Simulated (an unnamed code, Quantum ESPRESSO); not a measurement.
# Ballistic transmission: 1 layers of MgO(001) between Au(100) leads, part 2 of 3

How well does the junction conduct in the ballistic limit? It is: 1 layers of MgO(001) between Au(100) leads.

Quantum ESPRESSO 7.5; plane-wave DFT, LDA, JTH PAW pseudopotentials; cross-check by the unnamed code with PAW datasets.

So far. Step 2 (SCF with pw.x): The run needed 18 iterations to bring the estimated error under 1e-07 Ry; the largest force on any atom, held or free, is 0.45 eV/Å.

## (3) The open system

Level of this step: transmission by pwcond, lead and junction from one cell; plane-wave DFT, LDA, JTH PAW pseudopotentials (Quantum ESPRESSO).

prefixt takes both regions from one run: the lead from 0 to bdl, the scattering region from bdl to bds (units of alat). ikind = 1 puts the same lead on both sides. The program's T_tot counts both spins in a run without spin; the tables below give T per spin.

cond.in reads:

```
&inputcond
  outdir = './out'
  prefixt = 'scf'
  tran_file = 'cond.dat'
  bdl = 2.8284271247
  bds = 10.2488090779
  ikind = 1
  ewind = 4.0
  epsproj = 1e-05
  nz1 = 7
  energy0 = 0.4
  denergy = -0.4
/
15
  0.00000000 0.00000000 0.01562500
  0.00000000 0.12500000 0.06250000
  0.00000000 0.25000000 0.06250000
  0.00000000 0.37500000 0.06250000
  0.00000000 0.50000000 0.03125000
  0.12500000 0.12500000 0.06250000
  0.12500000 0.25000000 0.12500000
  0.12500000 0.37500000 0.12500000
  0.12500000 0.50000000 0.06250000
  0.25000000 0.25000000 0.06250000
  0.25000000 0.37500000 0.12500000
  0.25000000 0.50000000 0.06250000
  0.37500000 0.37500000 0.06250000
  0.37500000 0.50000000 0.06250000
  0.50000000 0.50000000 0.01562500
3
```

Command:

```sh
$ OMP_NUM_THREADS=1 mpirun -n 4 pwcond.x -in cond.in > cond.out
```

The program printed:

```text
[banner, memory and clock lines left out]
Program PWCOND v.7.5 starts

          URL

     ./out/scf.save/
     file Au.LDA_PW-JTH.UPF: wavefunction(s)  6S 0S 6P 0P 5D 0D renormalized
     file O.LDA_PW-JTH.UPF: wavefunction(s)  0S 2P 0P renormalized
     file Mg.LDA_PW-JTH.UPF: wavefunction(s)  3P renormalized

     IMPORTANT: XC functional enforced from input :
     Exchange-correlation= PW
                           (   1   4   0   0   0   0   0)
     Any further DFT definition will be discarded
     Please, verify this is what you really want

     Reading collected, re-writing distributed wavefunctions

===== INPUT FILE containing all the regions =====

     GEOMETRY:

     lattice parameter (alat)  =       5.5721  a.u.
     the volume                =    1773.0998 (a.u.)^3
     the cross section         =      31.0484 (a.u.)^2
     l of the unit cell        =      10.2488 (alat)
     number of atoms/cell      =           15
     number of atomic types    =            3

     crystal axes: (cart. coord. in units of alat)
               a(1) = (  1.0000  0.0000  0.0000 )
               a(2) = (  0.0000  1.0000  0.0000 )
               a(3) = (  0.0000  0.0000 10.2488 )

   Cartesian axes

     site n.     atom                  positions (alat units)
          1        Au     tau(  1)=(  0.0000  0.0000 10.2488  )
          2        Au     tau(  2)=(  0.5000  0.5000  0.7071  )
          3        Au     tau(  3)=(  0.0000  0.0000  1.4142  )
          4        Au     tau(  4)=(  0.5000  0.5000  2.1213  )
          5        Au     tau(  5)=(  0.0000  0.0000  2.8284  )
          6        Au     tau(  6)=(  0.5000  0.5000  3.5355  )
          7        O      tau(  7)=(  0.5000  0.5000  4.4173  )
          8        Mg     tau(  8)=(  0.0000  0.0000  4.4173  )
          9        Au     tau(  9)=(  0.5000  0.5000  5.2991  )
         10        Au     tau( 10)=(  0.0000  0.0000  6.0062  )
         11        Au     tau( 11)=(  0.5000  0.5000  6.7133  )
         12        Au     tau( 12)=(  0.0000  0.0000  7.4204  )
         13        Au     tau( 13)=(  0.5000  0.5000  8.1275  )
         14        Au     tau( 14)=(  0.0000  0.0000  8.8346  )
         15        Au     tau( 15)=(  0.5000  0.5000  9.5417  )

     nr1s                      =           24
     nr2s                      =           24
     nr3s                      =          243
     nr1sx                     =           24
     nr2sx                     =           24
     nr3sx                     =          243
     nr1                       =           36
     nr2                       =           36
     nr3                       =          360
     nr1x                      =           36
     nr2x                      =           36
     nr3x                      =          360

 _______________________________
  Radii of nonlocal spheres:

     type       ibeta     ang. mom.          radius (alat units)
       Au         1         0                    0.4551
       Au         2         0                    0.4551
       Au         3         1                    0.4551
       Au         4         1                    0.4551
       Au         5         2                    0.4551
       Au         6         2                    0.4551
       O          1         0                    0.2535
       O          2         0                    0.2535
       O          3         1                    0.2535
       O          4         1                    0.2535
       Mg         1         0                    0.3362
       Mg         2         0                    0.3362
       Mg         3         1                    0.3362
       Mg         4         1                    0.3362
----- General information -----

--- T calc. with identical leads (ikind=1) ---

     nrx                       =           24
     nry                       =           24
     nz1                       =            7

     energy0               =         4.0E-01
     denergy               =        -4.0E-01
     nenergy               =          3
     ecut2d                =         4.5E+01
     ewind                 =         4.0E+00
     epsproj               =         1.0E-05

     number of k_|| points=   15
                       cryst. coord.
        k(    1) = (   0.0000000   0.0000000), wk =   0.0156250
        k(    2) = (   0.0000000   0.1250000), wk =   0.0625000
        k(    3) = (   0.0000000   0.2500000), wk =   0.0625000
        k(    4) = (   0.0000000   0.3750000), wk =   0.0625000
        k(    5) = (   0.0000000   0.5000000), wk =   0.0312500
        k(    6) = (   0.1250000   0.1250000), wk =   0.0625000
        k(    7) = (   0.1250000   0.2500000), wk =   0.1250000
        k(    8) = (   0.1250000   0.3750000), wk =   0.1250000
        k(    9) = (   0.1250000   0.5000000), wk =   0.0625000
        k(   10) = (   0.2500000   0.2500000), wk =   0.0625000
        k(   11) = (   0.2500000   0.3750000), wk =   0.1250000
        k(   12) = (   0.2500000   0.5000000), wk =   0.0625000
        k(   13) = (   0.3750000   0.3750000), wk =   0.0625000
        k(   14) = (   0.3750000   0.5000000), wk =   0.0625000
        k(   15) = (   0.5000000   0.5000000), wk =   0.0156250
----- Information about left/right lead -----

     nocros                   =           18
     noins                    =           54
     norb                     =           90
     norbf                    =          196
     nrz                      =           67

      iorb      type   ibeta   ang. mom.   m       position (alat)
        1        1       1        0        1   taunew(   1)=(  0.0000  0.0000  0.0000)
        2        1       2        0        1   taunew(   2)=(  0.0000  0.0000  0.0000)
        3        1       3        1        1   taunew(   3)=(  0.0000  0.0000  0.0000)
        4        1       3        1        2   taunew(   4)=(  0.0000  0.0000  0.0000)
        5        1       3        1        3   taunew(   5)=(  0.0000  0.0000  0.0000)
        6        1       4        1        1   taunew(   6)=(  0.0000  0.0000  0.0000)
        7        1       4        1        2   taunew(   7)=(  0.0000  0.0000  0.0000)
        8        1       4        1        3   taunew(   8)=(  0.0000  0.0000  0.0000)
        9        1       5        2        1   taunew(   9)=(  0.0000  0.0000  0.0000)
       10        1       5        2        2   taunew(  10)=(  0.0000  0.0000  0.0000)
       11        1       5        2        3   taunew(  11)=(  0.0000  0.0000  0.0000)
       12        1       5        2        4   taunew(  12)=(  0.0000  0.0000  0.0000)
       13        1       5        2        5   taunew(  13)=(  0.0000  0.0000  0.0000)
[...]
141        1       6        2        4   taunew( 141)=(  0.5000  0.5000  5.2991)
      142        1       6        2        5   taunew( 142)=(  0.5000  0.5000  5.2991)
      143        1       1        0        1   taunew( 143)=(  0.0000  0.0000  6.0062)
      144        1       2        0        1   taunew( 144)=(  0.0000  0.0000  6.0062)
      145        1       3        1        1   taunew( 145)=(  0.0000  0.0000  6.0062)
      146        1       3        1        2   taunew( 146)=(  0.0000  0.0000  6.0062)
      147        1       3        1        3   taunew( 147)=(  0.0000  0.0000  6.0062)
      148        1       4        1        1   taunew( 148)=(  0.0000  0.0000  6.0062)
      149        1       4        1        2   taunew( 149)=(  0.0000  0.0000  6.0062)
      150        1       4        1        3   taunew( 150)=(  0.0000  0.0000  6.0062)
      151        1       5        2        1   taunew( 151)=(  0.0000  0.0000  6.0062)
      152        1       5        2        2   taunew( 152)=(  0.0000  0.0000  6.0062)
      153        1       5        2        3   taunew( 153)=(  0.0000  0.0000  6.0062)
      154        1       5        2        4   taunew( 154)=(  0.0000  0.0000  6.0062)
      155        1       5        2        5   taunew( 155)=(  0.0000  0.0000  6.0062)
      156        1       6        2        1   taunew( 156)=(  0.0000  0.0000  6.0062)
      157        1       6        2        2   taunew( 157)=(  0.0000  0.0000  6.0062)
      158        1       6        2        3   taunew( 158)=(  0.0000  0.0000  6.0062)
      159        1       6        2        4   taunew( 159)=(  0.0000  0.0000  6.0062)
      160        1       6        2        5   taunew( 160)=(  0.0000  0.0000  6.0062)
      161        1       1        0        1   taunew( 161)=(  0.5000  0.5000  6.7133)
      162        1       2        0        1   taunew( 162)=(  0.5000  0.5000  6.7133)
      163        1       3        1        1   taunew( 163)=(  0.5000  0.5000  6.7133)
      164        1       3        1        2   taunew( 164)=(  0.5000  0.5000  6.7133)
      165        1       3        1        3   taunew( 165)=(  0.5000  0.5000  6.7133)
      166        1       4        1        1   taunew( 166)=(  0.5000  0.5000  6.7133)
      167        1       4        1        2   taunew( 167)=(  0.5000  0.5000  6.7133)
      168        1       4        1        3   taunew( 168)=(  0.5000  0.5000  6.7133)
      169        1       5        2        1   taunew( 169)=(  0.5000  0.5000  6.7133)
      170        1       5        2        2   taunew( 170)=(  0.5000  0.5000  6.7133)
      171        1       5        2        3   taunew( 171)=(  0.5000  0.5000  6.7133)
      172        1       5        2        4   taunew( 172)=(  0.5000  0.5000  6.7133)
      173        1       5        2        5   taunew( 173)=(  0.5000  0.5000  6.7133)
      174        1       6        2        1   taunew( 174)=(  0.5000  0.5000  6.7133)
      175        1       6        2        2   taunew( 175)=(  0.5000  0.5000  6.7133)
      176        1       6        2        3   taunew( 176)=(  0.5000  0.5000  6.7133)
      177        1       6        2        4   taunew( 177)=(  0.5000  0.5000  6.7133)
      178        1       6        2        5   taunew( 178)=(  0.5000  0.5000  6.7133)
      179        1       1        0        1   taunew( 179)=(  0.0000  0.0000  7.4204)
      180        1       2        0        1   taunew( 180)=(  0.0000  0.0000  7.4204)
      181        1       3        1        1   taunew( 181)=(  0.0000  0.0000  7.4204)
      182        1       3        1        2   taunew( 182)=(  0.0000  0.0000  7.4204)
      183        1       3        1        3   taunew( 183)=(  0.0000  0.0000  7.4204)
      184        1       4        1        1   taunew( 184)=(  0.0000  0.0000  7.4204)
      185        1       4        1        2   taunew( 185)=(  0.0000  0.0000  7.4204)
      186        1       4        1        3   taunew( 186)=(  0.0000  0.0000  7.4204)
      187        1       5        2        1   taunew( 187)=(  0.0000  0.0000  7.4204)
      188        1       5        2        2   taunew( 188)=(  0.0000  0.0000  7.4204)
      189        1       5        2        3   taunew( 189)=(  0.0000  0.0000  7.4204)
      190        1       5        2        4   taunew( 190)=(  0.0000  0.0000  7.4204)
      191        1       5        2        5   taunew( 191)=(  0.0000  0.0000  7.4204)
      192        1       6        2        1   taunew( 192)=(  0.0000  0.0000  7.4204)
      193        1       6        2        2   taunew( 193)=(  0.0000  0.0000  7.4204)
      194        1       6        2        3   taunew( 194)=(  0.0000  0.0000  7.4204)
      195        1       6        2        4   taunew( 195)=(  0.0000  0.0000  7.4204)
      196        1       6        2        5   taunew( 196)=(  0.0000  0.0000  7.4204)
 ngper, shell number =          109          18
 ngper, n2d =          109          67
---  E-Ef =    0.4000000  k =    0.0000000   0.0000000
---  ie =          1  ik =          1
 Nchannels of the left tip =            1
 Right moving states:
   k1(2pi/a)   k2(2pi/a)   E-Ef (eV)
  -0.1939984   0.0000076   0.4000000
 Left moving states:
   k1(2pi/a)   k2(2pi/a)   E-Ef (eV)
   0.1939984   0.0000076   0.4000000

 to transmit
 Band j to band i transmissions and reflections:
    j         i     |T_ij|^2    |R_ij|^2

    1 -->     1     0.99455     0.00545
   Total T_j, R_j =    0.99455  0.00545

E-Ef(ev), T(x2 spins) =    0.4000000   1.9890957
---  E-Ef =    0.0000000  k =    0.0000000   0.0000000
---  ie =          2  ik =          1
 Nchannels of the left tip =            1
 Right moving states:
   k1(2pi/a)   k2(2pi/a)   E-Ef (eV)
  -0.2520787   0.0000083   0.0000000
 Left moving states:
   k1(2pi/a)   k2(2pi/a)   E-Ef (eV)
   0.2520787   0.0000083   0.0000000

 to transmit
 Band j to band i transmissions and reflections:
    j         i     |T_ij|^2    |R_ij|^2

    1 -->     1     0.99126     0.00874
   Total T_j, R_j =    0.99126  0.00874

E-Ef(ev), T(x2 spins) =    0.0000000   1.9825179
---  E-Ef =   -0.4000000  k =    0.0000000   0.0000000
---  ie =          3  ik =          1
 Nchannels of the left tip =            1
 Right moving states:
   k1(2pi/a)   k2(2pi/a)   E-Ef (eV)
  -0.3072612   0.0000090  -0.4000000
 Left moving states:
   k1(2pi/a)   k2(2pi/a)   E-Ef (eV)
   0.3072612   0.0000090  -0.4000000

 to transmit
 Band j to band i transmissions and reflections:
    j         i     |T_ij|^2    |R_ij|^2

    1 -->     1     0.96763     0.03237
   Total T_j, R_j =    0.96763  0.03237

E-Ef(ev), T(x2 spins) =   -0.4000000   1.9352543
 ngper, shell number =          110          55
 ngper, n2d =          110          71
[... further energies and points left out ...]
---  E-Ef =    0.4000000  k =    0.5000000   0.5000000
---  ie =          1  ik =         15
 Nchannels of the left tip =            0
 Right moving states:
   k1(2pi/a)   k2(2pi/a)   E-Ef (eV)
 Left moving states:
   k1(2pi/a)   k2(2pi/a)   E-Ef (eV)

 to transmit
          E-Ef(ev), T =    0.4000000   0.0000000
---  E-Ef =    0.0000000  k =    0.5000000   0.5000000
---  ie =          2  ik =         15
 Nchannels of the left tip =            0
 Right moving states:
   k1(2pi/a)   k2(2pi/a)   E-Ef (eV)
 Left moving states:
   k1(2pi/a)   k2(2pi/a)   E-Ef (eV)

 to transmit
          E-Ef(ev), T =    0.0000000   0.0000000
---  E-Ef =   -0.4000000  k =    0.5000000   0.5000000
---  ie =          3  ik =         15
 Nchannels of the left tip =            0
 Right moving states:
   k1(2pi/a)   k2(2pi/a)   E-Ef (eV)
 Left moving states:
   k1(2pi/a)   k2(2pi/a)   E-Ef (eV)

 to transmit
          E-Ef(ev), T =   -0.4000000   0.0000000
   T_tot     0.40000      0.77794E+00
   T_tot     0.00000      0.77552E+00
   T_tot    -0.40000      0.79140E+00

Note: The following floating-point exceptions are signalling: IEEE_UNDERFLOW_FLAG
Note: The following floating-point exceptions are signalling: IEEE_UNDERFLOW_FLAG
Note: The following floating-point exceptions are signalling: IEEE_UNDERFLOW_FLAG
Note: The following floating-point exceptions are signalling: IEEE_UNDERFLOW_FLAG
```

This step gave:

| Property | Result |
| --- | --- |
| lead channels at the Fermi level, one spin | 0.8281 |
| transmission at the Fermi level, one spin | 0.3878 |
| conductance | 0.3878 G₀ |

Per spin; mean over the k mesh across the current. Open channels, zone mean against energy, zero at the Fermi level:

```tsv
energy (eV)	open channels, zone mean
-0.400	0.797
0.000	0.828
0.400	0.953
```

Per spin; mean over the k mesh across the current. Table of transmission, zone mean by energy, zero at the Fermi level:

```tsv
energy (eV)	transmission, zone mean
-0.400	0.396
0.000	0.388
0.400	0.389
```

At 0.000 eV; k in fractions of b1, b2. Transmission by k point:

```tsv
k1	k2	weight	t	channels
0	0	0.01562	0.9913	1
0	0.125	0.0625	0.9392	1
0	0.25	0.0625	0.7688	1
0	0.375	0.0625	0.3384	1
0	0.5	0.03125	0	0
0.125	0.125	0.0625	0.8534	1
0.125	0.25	0.125	0.691	1
0.125	0.375	0.125	0.2995	1
0.125	0.5	0.0625	0.122	1
0.25	0.25	0.0625	0.5492	1
0.25	0.375	0.125	0.1904	1
0.25	0.5	0.0625	0	0
0.375	0.375	0.0625	0.02333	1
0.375	0.5	0.0625	0	0
0.5	0.5	0.01562	0	0
```

At no point does T exceed the number of channels.

(Continued in part 3 of 3.)

[Logs are printed without paths, hosts, clocks, repeated set-up lines and the standing remarks that a program may print on its own settings, such as how far it seeks lower states.]

[Hosts, paths, dates, database ids (printed as entryN), source tags and the programs' standing remarks are cut or masked in the printed files.]

[Maps of the electrostatic potential energy from the unnamed code leave out the sawtooth potential of an applied field or a dipole correction, so their vacuum need not be flat; planar profiles and work functions include it.]
